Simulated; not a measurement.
# Cd(0001) / 3 × (3 Ti(0001), 3 Cd(0001)) / Cd(0001): do interface resistances add?, part 2 of 2

Wanted: transmission through repeats of Cd(0001) / 3 × (3 Ti(0001), 3 Cd(0001)) / Cd(0001).

unnamed code; plane-wave DFT, PBE, PAW files; ballistic transport by layer matching (Landauer), zero bias; PAW set soft_1.

So far, transmission per spin nearest the Fermi level: step 2 (with 3 films) 0.0405.

## (3) With 4 films, bilayers 4

The stack now holds 4 films; the k-mesh follows the cell, and the energies span -0.27 to 0.27 eV.

System of this step: Cd(0001) / 4 × (3 Ti(0001), 3 Cd(0001)) / Cd(0001). The cell holds 30 atoms: 18 Cd and 12 Ti. Its edges and angles: a = 2.979 Å, b = 2.979 Å, c = 78.133 Å, α = 90.0°, β = 90.0°, γ = 120.0°. It derives from Cd and Ti. Regions: lead, 9 atoms (9 Cd); films, 21 atoms (12 Ti and 9 Cd). The structure is stacked along c, and the current runs across the ab planes.

input.yaml

```yaml
crystal:
  lattice:
    - [2.97887, 0.0, 0.0]
    - [-1.489435, 2.5797770946, 0.0]
    - [0.0, 0.0, 78.1325131117]
  atoms:
    - { symbol: Cd, position: [0.3333333333, 0.6666666667, 0.0179747514] }
    - { symbol: Cd, position: [0.6666666667, 0.3333333333, 0.0539242542] }
    - { symbol: Cd, position: [0.3333333333, 0.6666666667, 0.089873757] }
    - { symbol: Cd, position: [0.6666666667, 0.3333333333, 0.1258232599] }
    - { symbol: Ti, position: [0.3333333333, 0.6666666667, 0.1585025508] }
    - { symbol: Ti, position: [0.6666666667, 0.3333333333, 0.1879116299] }
    - { symbol: Ti, position: [0.3333333333, 0.6666666667, 0.217320709] }
    - { symbol: Cd, position: [0.6666666667, 0.3333333333, 0.25] }
    - { symbol: Cd, position: [0.3333333333, 0.6666666667, 0.2859495028] }
    - { symbol: Cd, position: [0.6666666667, 0.3333333333, 0.3218990056] }
    - { symbol: Ti, position: [0.3333333333, 0.6666666667, 0.3545782966] }
    - { symbol: Ti, position: [0.6666666667, 0.3333333333, 0.3839873757] }
    - { symbol: Ti, position: [0.3333333333, 0.6666666667, 0.4133964548] }
    - { symbol: Cd, position: [0.6666666667, 0.3333333333, 0.4460757458] }
    - { symbol: Cd, position: [0.3333333333, 0.6666666667, 0.4820252486] }
    - { symbol: Cd, position: [0.6666666667, 0.3333333333, 0.5179747514] }
    - { symbol: Ti, position: [0.3333333333, 0.6666666667, 0.5506540424] }
    - { symbol: Ti, position: [0.6666666667, 0.3333333333, 0.5800631215] }
    - { symbol: Ti, position: [0.3333333333, 0.6666666667, 0.6094722006] }
    - { symbol: Cd, position: [0.6666666667, 0.3333333333, 0.6421514916] }
    - { symbol: Cd, position: [0.3333333333, 0.6666666667, 0.6781009944] }
    - { symbol: Cd, position: [0.6666666667, 0.3333333333, 0.7140504972] }
    - { symbol: Ti, position: [0.3333333333, 0.6666666667, 0.7467297881] }
    - { symbol: Ti, position: [0.6666666667, 0.3333333333, 0.7761388673] }
    - { symbol: Ti, position: [0.3333333333, 0.6666666667, 0.8055479464] }
    - { symbol: Cd, position: [0.6666666667, 0.3333333333, 0.8382272373] }
    - { symbol: Cd, position: [0.3333333333, 0.6666666667, 0.8741767401] }
    - { symbol: Cd, position: [0.6666666667, 0.3333333333, 0.910126243] }
    - { symbol: Cd, position: [0.3333333333, 0.6666666667, 0.9460757458] }
    - { symbol: Cd, position: [0.6666666667, 0.3333333333, 0.9820252486] }
kpoints:
  mp_grid: { grid: [14, 14, 1] }
hamiltonian:
  xc: pbe
  pseudopotentials: { kind: paw, paw: { folder: soft_1 } }
scf:
  occupations: { method: fermi_dirac, width: 0.1 }
output:
  transmission:
    leads: [[0, 2]]
    kmesh: [28, 28]
    e_range: [-0.27, 0.27]
    de: 0.036
  write_potential: true
  write_density: true
  volumetric_format: npy
```

Run with:

```bash
$ dft run input.yaml --threads 4 --pin off --max-ram 8192MiB --backend cpu --events-out ev --progress --plain --runs-dir out
```

Numbers of over 12 decimals in the logs are rounded to 6 here.

Log:

```text
[...]
Crystal: 30 atoms, lattice volume = 600.434 Å³
Basis set: ecut = 420 eV, 11445 PW (Γ)
Bands: 303, of which v1, the nominal top of the filled ones, is band 252 counted from 1 (251 counted from 0)
Symmetry: 12 space group operations
[...]
k-points: 24 of 196 (time reversal used)
[...]
--- Transmission ---
  basis      : 61 plane waves across, 97 finite elements along
  points     : 80, standing for a mesh of 28 x 28
[...]
filled         : 14.9 meV under the level at which it is neutral
    channels       : 6.211735e-1 a spin
[...]
slowest decay  : 0.0118 /Å at (0.3929, 0.0357)
  junction   : crystal 0 to crystal 0, -0.00 to 72.51 Å
    transmission   : 6.150964e-2 a spin
[...]
resistance     : 2.4504e-2 Ω µm² beyond half of each lead's own
[key lines of the parts left out:]
SCF converged after 13 iterations
Free energy (F): -178576.842378 eV
Fermi energy:    14.078747 eV
```

Run time: 6.8 min. Hardware: 4 threads of Arm Neoverse V2, shared host; peak memory 5.1 GiB; 26 min of CPU time.

This step gave:

```
free energy                                                                : -178576.8424 eV
energy at zero smearing                                                    : -178576.4454 eV
Fermi energy                                                               : 14.08 eV
step of the lead's potential                                               : 25.8 meV
conductance of the junction                                                : 3.83e13 S/m²
junction conductance per cell                                              : 0.03802 G₀
estimated errors of the junction's conductance                             : 2.5, 4.7, 49, 151.6, 4.2 % (energy step, band edges, k-mesh, leads' steps, distance from neutral)
area resistance that the stack adds (contact term taken off, spin by spin) : 24.50 fΩ m²
```

Per spin. The transmission, zone mean by energy, zero at the Fermi level:

```csv
energy (eV),"transmission, zone mean"
-0.270,0.110
-0.234,0.0580
-0.198,0.0517
-0.162,0.0675
-0.126,0.0473
-0.090,0.0299
-0.054,0.0213
-0.018,0.0381
0.018,0.0615
0.054,0.0239
0.090,0.0330
0.126,0.0332
0.162,0.0836
0.198,0.0884
0.234,0.176
0.270,0.173
```

The conductance of the junction is 3.8e13 S/m², 5.0 % under the 4.0e13 S/m² of the last finished run, within the error estimates, leads' steps apart, of 44 and 49 %. The estimate from the leads' steps, 152 %, is larger still.

## (4) With 5 films, bilayers 5

The stack now holds 5 films; the k-mesh follows the cell, and the energies span -0.27 to 0.27 eV.

System of this step: Cd(0001) / 5 × (3 Ti(0001), 3 Cd(0001)) / Cd(0001). The cell holds 36 atoms: 21 Cd and 15 Ti. Its edges and angles: a = 2.979 Å, b = 2.979 Å, c = 93.452 Å, α = 90.0°, β = 90.0°, γ = 120.0°. It derives from Cd and Ti. Regions: lead, 9 atoms (9 Cd); films, 27 atoms (15 Ti and 12 Cd). The structure is stacked along c, and the current runs across the ab planes.

input.yaml

```yaml
crystal:
  lattice:
    - [2.97887, 0.0, 0.0]
    - [-1.489435, 2.5797770946, 0.0]
    - [0.0, 0.0, 93.4524038897]
  atoms:
    - { symbol: Cd, position: [0.3333333333, 0.6666666667, 0.0150281046] }
    - { symbol: Cd, position: [0.6666666667, 0.3333333333, 0.0450843138] }
    - { symbol: Cd, position: [0.3333333333, 0.6666666667, 0.075140523] }
    - { symbol: Cd, position: [0.6666666667, 0.3333333333, 0.1051967321] }
    - { symbol: Ti, position: [0.3333333333, 0.6666666667, 0.1325188236] }
    - { symbol: Ti, position: [0.6666666667, 0.3333333333, 0.1571067974] }
    - { symbol: Ti, position: [0.3333333333, 0.6666666667, 0.1816947713] }
    - { symbol: Cd, position: [0.6666666667, 0.3333333333, 0.2090168628] }
    - { symbol: Cd, position: [0.3333333333, 0.6666666667, 0.2390730719] }
    - { symbol: Cd, position: [0.6666666667, 0.3333333333, 0.2691292811] }
    - { symbol: Ti, position: [0.3333333333, 0.6666666667, 0.2964513726] }
    - { symbol: Ti, position: [0.6666666667, 0.3333333333, 0.3210393464] }
    - { symbol: Ti, position: [0.3333333333, 0.6666666667, 0.3456273202] }
    - { symbol: Cd, position: [0.6666666667, 0.3333333333, 0.3729494117] }
    - { symbol: Cd, position: [0.3333333333, 0.6666666667, 0.4030056209] }
    - { symbol: Cd, position: [0.6666666667, 0.3333333333, 0.4330618301] }
    - { symbol: Ti, position: [0.3333333333, 0.6666666667, 0.4603839216] }
    - { symbol: Ti, position: [0.6666666667, 0.3333333333, 0.4849718954] }
    - { symbol: Ti, position: [0.3333333333, 0.6666666667, 0.5095598692] }
    - { symbol: Cd, position: [0.6666666667, 0.3333333333, 0.5368819607] }
    - { symbol: Cd, position: [0.3333333333, 0.6666666667, 0.5669381699] }
    - { symbol: Cd, position: [0.6666666667, 0.3333333333, 0.5969943791] }
    - { symbol: Ti, position: [0.3333333333, 0.6666666667, 0.6243164706] }
    - { symbol: Ti, position: [0.6666666667, 0.3333333333, 0.6489044444] }
    - { symbol: Ti, position: [0.3333333333, 0.6666666667, 0.6734924182] }
    - { symbol: Cd, position: [0.6666666667, 0.3333333333, 0.7008145097] }
    - { symbol: Cd, position: [0.3333333333, 0.6666666667, 0.7308707189] }
    - { symbol: Cd, position: [0.6666666667, 0.3333333333, 0.7609269281] }
    - { symbol: Ti, position: [0.3333333333, 0.6666666667, 0.7882490196] }
    - { symbol: Ti, position: [0.6666666667, 0.3333333333, 0.8128369934] }
    - { symbol: Ti, position: [0.3333333333, 0.6666666667, 0.8374249672] }
    - { symbol: Cd, position: [0.6666666667, 0.3333333333, 0.8647470587] }
    - { symbol: Cd, position: [0.3333333333, 0.6666666667, 0.8948032679] }
    - { symbol: Cd, position: [0.6666666667, 0.3333333333, 0.924859477] }
    - { symbol: Cd, position: [0.3333333333, 0.6666666667, 0.9549156862] }
    - { symbol: Cd, position: [0.6666666667, 0.3333333333, 0.9849718954] }
kpoints:
  mp_grid: { grid: [14, 14, 1] }
hamiltonian:
  xc: pbe
  pseudopotentials: { kind: paw, paw: { folder: soft_1 } }
scf:
  occupations: { method: fermi_dirac, width: 0.1 }
output:
  transmission:
    leads: [[0, 2]]
    kmesh: [28, 28]
    e_range: [-0.27, 0.27]
    de: 0.036
  write_potential: true
  write_density: true
  volumetric_format: npy
```

Log:

```text
[...]
Crystal: 36 atoms, lattice volume = 718.165 Å³
Basis set: ecut = 420 eV, 13693 PW (Γ)
Bands: 360, of which v1, the nominal top of the filled ones, is band 300 counted from 1 (299 counted from 0)
Symmetry: 12 space group operations
[...]
k-points: 24 of 196 (time reversal used)
[...]
--- Transmission ---
  basis      : 61 plane waves across, 116 finite elements along
  points     : 80, standing for a mesh of 28 x 28
[...]
filled         : 14.9 meV under the level at which it is neutral
    channels       : 6.211735e-1 a spin
[...]
slowest decay  : 0.0118 /Å at (0.3929, 0.0357)
  junction   : crystal 0 to crystal 0, 0.00 to 87.83 Å
    transmission   : 4.832743e-2 a spin
[...]
resistance     : 2.2748e-2 Ω µm² beyond half of each lead's own
[key lines of the parts left out:]
SCF converged after 13 iterations
Free energy (F): -210839.291393 eV
Fermi energy:    14.050307 eV
```

Elapsed: 11 min, on 4 threads; peak memory 6.9 GiB.

This step gave:

```yaml
free_energy: -210839.2914 eV
energy_at_zero_smearing: -210838.8056 eV
fermi_energy: 14.05 eV
conductance_of_the_junction: 4.11e13 S/m²
junction_conductance_per_cell: 0.04076 G₀
estimated_errors_of_the_junction_s_conductance: 10.2, 54.1, 44, 155.6, 4.8 % (energy step, band edges, k-mesh, leads' steps, distance from neutral)
area_resistance_that_the_stack_adds_contact_term_taken_off_spin_by_spin: 22.75 fΩ m²
```

Per spin. Table of transmission, zone mean by energy, zero at the Fermi level:

```csv
energy (eV),"transmission, zone mean"
-0.270,0.108
-0.234,0.0581
-0.198,0.0520
-0.162,0.0517
-0.126,0.0543
-0.090,0.0423
-0.054,0.0282
-0.018,0.0295
0.018,0.0483
0.054,0.0335
0.090,0.0444
0.126,0.0291
0.162,0.114
0.198,0.0998
0.234,0.194
0.270,0.143
```

The conductance of the junction is 4.1e13 S/m², 7.2 % over the 3.8e13 S/m² of the last finished run, within the error estimates, leads' steps apart, of 49 and 54 %. The estimate from the leads' steps, 156 %, is larger still.

## (5) The ladder

Times are for 4 threads of Arm Neoverse V2, shared host. The series side by side:

```csv
no.,bilayers,"area resistance that the stack adds (contact term taken off, spin by spin) (fΩ m²)",conductance of the junction (S/m²),time,memory (GiB)
1,3,23.21,4.03e13,5.4 min,3.6
2,4,24.50,3.83e13,6.8 min,5.1
3,5,22.75,4.11e13,11 min,6.9
```

## (6) With 4 films

The run is repeated with changed settings as a check of sensitivity.

This step: plane-wave DFT, PBE, PAW files; ballistic transport by layer matching (Landauer), zero bias; changed: scf.mixing.preconditioner = "none", accuracy = "medium"; PAW set soft_1.

System of this step: Cd(0001) / 4 × (3 Ti(0001), 3 Cd(0001)) / Cd(0001). The cell holds 30 atoms: 18 Cd and 12 Ti. Cell: a = 2.979 Å, b = 2.979 Å, c = 78.133 Å, α = 90.0°, β = 90.0°, γ = 120.0°. It derives from Cd and Ti. Regions: lead, 9 atoms (9 Cd); films, 21 atoms (12 Ti and 9 Cd). The structure is stacked along c, and the current runs across the ab planes.

input.yaml

```yaml
crystal:
  lattice:
    - [2.97887, 0.0, 0.0]
    - [-1.489435, 2.5797770946, 0.0]
    - [0.0, 0.0, 78.1325131117]
  atoms:
    - { symbol: Cd, position: [0.3333333333, 0.6666666667, 0.0179747514] }
    - { symbol: Cd, position: [0.6666666667, 0.3333333333, 0.0539242542] }
    - { symbol: Cd, position: [0.3333333333, 0.6666666667, 0.089873757] }
    - { symbol: Cd, position: [0.6666666667, 0.3333333333, 0.1258232599] }
    - { symbol: Ti, position: [0.3333333333, 0.6666666667, 0.1585025508] }
    - { symbol: Ti, position: [0.6666666667, 0.3333333333, 0.1879116299] }
    - { symbol: Ti, position: [0.3333333333, 0.6666666667, 0.217320709] }
    - { symbol: Cd, position: [0.6666666667, 0.3333333333, 0.25] }
    - { symbol: Cd, position: [0.3333333333, 0.6666666667, 0.2859495028] }
    - { symbol: Cd, position: [0.6666666667, 0.3333333333, 0.3218990056] }
    - { symbol: Ti, position: [0.3333333333, 0.6666666667, 0.3545782966] }
    - { symbol: Ti, position: [0.6666666667, 0.3333333333, 0.3839873757] }
    - { symbol: Ti, position: [0.3333333333, 0.6666666667, 0.4133964548] }
    - { symbol: Cd, position: [0.6666666667, 0.3333333333, 0.4460757458] }
    - { symbol: Cd, position: [0.3333333333, 0.6666666667, 0.4820252486] }
    - { symbol: Cd, position: [0.6666666667, 0.3333333333, 0.5179747514] }
    - { symbol: Ti, position: [0.3333333333, 0.6666666667, 0.5506540424] }
    - { symbol: Ti, position: [0.6666666667, 0.3333333333, 0.5800631215] }
    - { symbol: Ti, position: [0.3333333333, 0.6666666667, 0.6094722006] }
    - { symbol: Cd, position: [0.6666666667, 0.3333333333, 0.6421514916] }
    - { symbol: Cd, position: [0.3333333333, 0.6666666667, 0.6781009944] }
    - { symbol: Cd, position: [0.6666666667, 0.3333333333, 0.7140504972] }
    - { symbol: Ti, position: [0.3333333333, 0.6666666667, 0.7467297881] }
    - { symbol: Ti, position: [0.6666666667, 0.3333333333, 0.7761388673] }
    - { symbol: Ti, position: [0.3333333333, 0.6666666667, 0.8055479464] }
    - { symbol: Cd, position: [0.6666666667, 0.3333333333, 0.8382272373] }
    - { symbol: Cd, position: [0.3333333333, 0.6666666667, 0.8741767401] }
    - { symbol: Cd, position: [0.6666666667, 0.3333333333, 0.910126243] }
    - { symbol: Cd, position: [0.3333333333, 0.6666666667, 0.9460757458] }
    - { symbol: Cd, position: [0.6666666667, 0.3333333333, 0.9820252486] }
kpoints:
  mp_grid: { grid: [14, 14, 1] }
hamiltonian:
  xc: pbe
  pseudopotentials: { kind: paw, paw: { folder: soft_1 } }
scf:
  occupations: { method: fermi_dirac, width: 0.1 }
  mixing: { preconditioner: none }
output:
  transmission:
    leads: [[0, 2]]
    kmesh: [28, 28]
    e_range: [-0.27, 0.27]
    de: 0.036
  write_potential: true
  write_density: true
  volumetric_format: npy
accuracy: medium
```

Log:

```text
Engine: dft, aarch64-unknown-linux-gnu
Pseudopotentials: kind: paw
Pseudopotential: Cd, paw, valence charge 20, recommended cutoff 420 eV (normal), soft_1/Cd.paw
Pseudopotential: Ti, paw, valence charge 12, recommended cutoff 420 eV (normal), soft_1/Ti.paw
Functional definition: PBE
  parameter kappa = 0.804
  parameter beta = 0.066725
  exchange = pbe_x(kappa = kappa, mu = beta*pi^2/3)
  correlation = pbe_c(beta = beta)
Crystal: 30 atoms, lattice volume = 600.434 Å³
Basis set: ecut = 420 eV, 11445 PW (Γ)
Bands: 303, of which v1, the nominal top of the filled ones, is band 252 counted from 1 (251 counted from 0)
Symmetry: 12 space group operations
Space group: P-6m2 (ITA 187), of the structure as read, at distance tolerance 8.4e-5 Å
k-points: 24 of 196 (time reversal used)
Non-local potential: Cd, projectors of the file, l = 0: 3, l = 1: 2, l = 2: 2, l = 3: 1
Non-local potential: Ti, projectors of the file, l = 0: 3, l = 1: 2, l = 2: 3, l = 3: 1
PAW form: soft (Blöchl's): semilocal exchange-correlation on the pseudo side does not see the compensation charge
PAW one-centre angular grid: Cd, 590 points (default); XC on 64 Gauss nodes
PAW one-centre angular grid: Ti, 590 points (default); XC on 64 Gauss nodes
Initial density: superposition of atomic densities (chi_scale 0.1, normalization cell, long waves of neutral atoms (reshape's long-wave potential 18.53 eV rms, cloud 3.04 Å wide))
Initial wavefunctions: pseudopotential atomic-orbital guess
Functional: x = pbe(κ = 0.804, μ = 0.219515), c = pbe(β = 0.066725)
SCF iter   1: F=—  HF=-178636.426361 eV  |F-HF|=—  |Δ(HF+E_count)|=         —  Δρ=1.13e-1  dr2=6.42e3  ethr=3.10e-3  ⟨swp⟩=4.2  Hψ=21041  notcnv=0  defer=25
SCF iter   2: F=—  HF=-379403.828971 eV  |F-HF|=—  |Δ(HF+E_count)|=    2.01e5  Δρ=2.60e0  dr2=1.16e7  ethr=3.10e-3  ⟨swp⟩=46.0  Hψ=555112  notcnv=5644  defer=930  recentre
SCF iter   3: F=—  HF=-178783.906838 eV  |F-HF|=—  |Δ(HF+E_count)|=    2.01e5  Δρ=3.97e-1  dr2=2.54e5  ethr=3.10e-3  ⟨swp⟩=29.8  Hψ=202289  notcnv=0  defer=998
SCF iter   4: F=—  HF=-178904.591268 eV  |F-HF|=—  |Δ(HF+E_count)|=    1.21e2  Δρ=4.82e-1  dr2=9.83e4  ethr=3.10e-3  ⟨swp⟩=28.4  Hψ=144493  notcnv=0  defer=748
SCF iter   5: F=—  HF=-178760.517884 eV  |F-HF|=—  |Δ(HF+E_count)|=    1.44e2  Δρ=2.16e-1  dr2=7.52e4  ethr=3.10e-3  ⟨swp⟩=22.1  Hψ=94257  notcnv=0  defer=623
SCF iter   6: F=—  HF=-178681.181931 eV  |F-HF|=—  |Δ(HF+E_count)|=    7.93e1  Δρ=1.69e-1  dr2=4.76e4  ethr=3.10e-3  ⟨swp⟩=19.5  Hψ=51980  notcnv=0  defer=602
SCF iter   7: F=—  HF=-178584.056084 eV  |F-HF|=—  |Δ(HF+E_count)|=    9.71e1  Δρ=4.23e-2  dr2=2.18e3  ethr=3.10e-3  ⟨swp⟩=27.3  Hψ=107074  notcnv=0  defer=460
SCF iter   8: F=—  HF=-178716.810223 eV  |F-HF|=—  |Δ(HF+E_count)|=    1.33e2  Δρ=1.59e-1  dr2=8.74e4  ethr=3.10e-3  ⟨swp⟩=29.8  Hψ=115805  notcnv=0  defer=347  recentre
SCF iter   9: F=—  HF=-178656.857704 eV  |F-HF|=—  |Δ(HF+E_count)|=    6.00e1  Δρ=1.73e-1  dr2=5.93e4  ethr=3.10e-3  ⟨swp⟩=27.5  Hψ=123963  notcnv=0  defer=448
SCF iter  10: F=—  HF=-178580.422860 eV  |F-HF|=—  |Δ(HF+E_count)|=    7.64e1  Δρ=3.76e-2  dr2=2.67e2  ethr=3.10e-3  ⟨swp⟩=18.4  Hψ=52962  notcnv=0  defer=445
[...]
SCF iter  15: F=—  HF=-178577.292851 eV  |F-HF|=—  |Δ(HF+E_count)|=   6.09e-1  Δρ=1.65e-2  dr2=3.05e1  ethr=3.10e-3  ⟨swp⟩=6.2  Hψ=10832  notcnv=0  defer=152
SCF iter  16: F=—  HF=-178577.266077 eV  |F-HF|=—  |Δ(HF+E_count)|=   2.68e-2  Δρ=1.31e-2  dr2=7.80e1  ethr=3.10e-3  ⟨swp⟩=7.1  Hψ=11011  notcnv=0  defer=136  recentre
SCF iter  17: F=—  HF=-178577.093787 eV  |F-HF|=—  |Δ(HF+E_count)|=   1.72e-1  Δρ=1.19e-2  dr2=2.26e0  ethr=3.10e-3  ⟨swp⟩=4.2  Hψ=9076  notcnv=0  defer=98
SCF iter  18: F=—  HF=-178576.980314 eV  |F-HF|=—  |Δ(HF+E_count)|=   1.13e-1  Δρ=9.68e-3  dr2=1.53e0  ethr=4.48e-4  ⟨swp⟩=6.1  Hψ=10248  notcnv=0  defer=100
SCF iter  19: F=—  HF=-178576.909919 eV  |F-HF|=—  |Δ(HF+E_count)|=   7.04e-2  Δρ=8.05e-3  dr2=7.36e-1  ethr=3.04e-4  ⟨swp⟩=3.7  Hψ=8456  notcnv=0  defer=82
SCF iter  20: F=—  HF=-178576.932993 eV  |F-HF|=—  |Δ(HF+E_count)|=   2.31e-2  Δρ=7.49e-3  dr2=1.13e1  ethr=1.46e-4  ⟨swp⟩=4.5  Hψ=9767  notcnv=0  defer=117  recentre
SCF iter  21: F=—  HF=-178576.896841 eV  |F-HF|=—  |Δ(HF+E_count)|=   3.62e-2  Δρ=6.96e-3  dr2=3.04e0  ethr=1.46e-4  ⟨swp⟩=5.5  Hψ=10322  notcnv=0  defer=108
SCF iter  22: F=—  HF=-178576.887023 eV  |F-HF|=—  |Δ(HF+E_count)|=   9.82e-3  Δρ=6.26e-3  dr2=1.96e0  ethr=1.46e-4  ⟨swp⟩=3.7  Hψ=7935  notcnv=0  defer=80
SCF iter  23: F=—  HF=-178576.865589 eV  |F-HF|=—  |Δ(HF+E_count)|=   2.14e-2  Δρ=4.92e-3  dr2=3.48e-1  ethr=1.46e-4  ⟨swp⟩=3.2  Hψ=8304  notcnv=0  defer=71
SCF iter  24: F=—  HF=-178576.860164 eV  |F-HF|=—  |Δ(HF+E_count)|=   5.43e-3  Δρ=4.30e-3  dr2=1.68e0  ethr=6.90e-5  ⟨swp⟩=2.3  Hψ=8773  notcnv=0  defer=64  recentre
Error: SIGTERM received: cancelled by the caller after 24 completed SCF iterations
```

Elapsed: 35 min, on 4 threads; peak memory 5.1 GiB.

Residual by cycle:

cycle, log10 residual and a bar from the least value:
```
        1        3.8 #####################
        3        5.4 ##############################
        5        4.9 ###########################
        7        3.3 ##################
        9        4.8 ##########################
       11        2.9 ################
       14        2.4 #############
       16        1.9 ##########
       18        0.2 
       20        1.1 #####
       22        0.3 #
       24        0.2
```

The run was cut off at its time limit.

After 24 cycles the residual stands at 1.7.

The program's message: “Error: SIGTERM received: cancelled by the caller after 24 completed SCF iterations”

## (7) Summary of results

```json
{
  "area resistance, 3 films": "23.2 fΩ m²",
  "area resistance, 4 films": "24.5 fΩ m²",
  "area resistance, 5 films": "22.7 fΩ m²"
}
```

**Reading.** The stack adds 23 fΩ m² with 3 films and 23 fΩ m² with 5. From 4 films on no step exceeds the two runs' error estimates together, so further interfaces add little that these runs resolve. Atoms sit on ideal sites and aren't relaxed. A lead's potential steps by up to 26 meV from period to period, which the log calls too much, so longer leads could move the result. The program's error estimate for the conductance, leads' steps apart, is near 54 %. The program's estimate of the error from the leads' steps alone runs to 156 %. Ti(0001) is stretched by 0.98 % in plane to fit Cd(0001), at its own atomic volume.

[Logs are printed without paths, hosts, clocks, repeated set-up lines and the standing remarks that a program may print on its own settings, such as how far it seeks lower states.]

[Hosts, paths, dates, database ids (printed as entryN), source tags and the programs' standing remarks are cut or masked in the printed files.]
